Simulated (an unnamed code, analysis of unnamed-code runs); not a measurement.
Computed results, one entry a study.

Vibrations at Ca_Ga in GaP (F-43m). The cell holds 64 atoms: 31 Ga, 32 P and 1 Ca. Its edges and angles: a = 11.012 Å, b = 11.012 Å, c = 11.012 Å, α = 90.0°, β = 90.0°, γ = 90.0°. It derives from GaP (space group F-43m). Nearest the centre at fractional (0.500, 0.500, 0.500): Ca57 at 0.01 Å, P8 at 2.65 Å, P46 at 2.66 Å, P53 at 2.66 Å, P31 at 2.66 Å, Ga34 at 3.93 Å, Ga51 at 3.94 Å, Ga12 at 3.94 Å. The cell carries charge −1. The calculation used plane-wave PAW DFT, PBE; finite-displacement force constants among the atoms nearest to a defect, the others at rest in the unnamed code, with cutoff 420 eV, 1×1×1 k-mesh, smearing width 0.01 eV, host energy dense -2269.78 eV/atom, host miss at planned k 0.0761652 eV/atom, planned k 1x1x1 Gamma-centred, sites displaced 5, PAW set soft 2, cell from the host's, relaxed in a run of its own. The atoms displaced is 5, the highest modes are 343 (3 modes), 339 (2 modes), 336 (3 modes), 328 (3 modes) cm⁻¹ and the highest mode lies on are Ca57 and 4 P, share 1.00. It took 1 run, 6.9 min in all on 4 threads of Arm Neoverse V1, shared host (the runs of this entry). The highest mode among the displaced atoms lies at 343 cm⁻¹, with a share of 1.00 on Ca57 and 4 P. No mode lies more than 3 % above the host's highest zone-centre mode (379 cm⁻¹, from a linear-response run of the host's unit cell, which may be at another functional or a lower cutoff, so it is good to some per cent); those near or below it would mix with host modes that the held atoms shut out, so they aren't local modes for certain. The cell carries charge −1 in a uniform background. One k-point samples the zone, so gaps and level spacings can miss the band edges. Limits: harmonic modes at zero temperature, the far atoms held, one cell of 64 atoms sampled at the zone centre, and PBE's own bond lengths, which move frequencies by a few per cent.

[Hosts, paths, dates, database ids (printed as entryN), source tags and the programs' standing remarks are cut or masked in the printed files.]
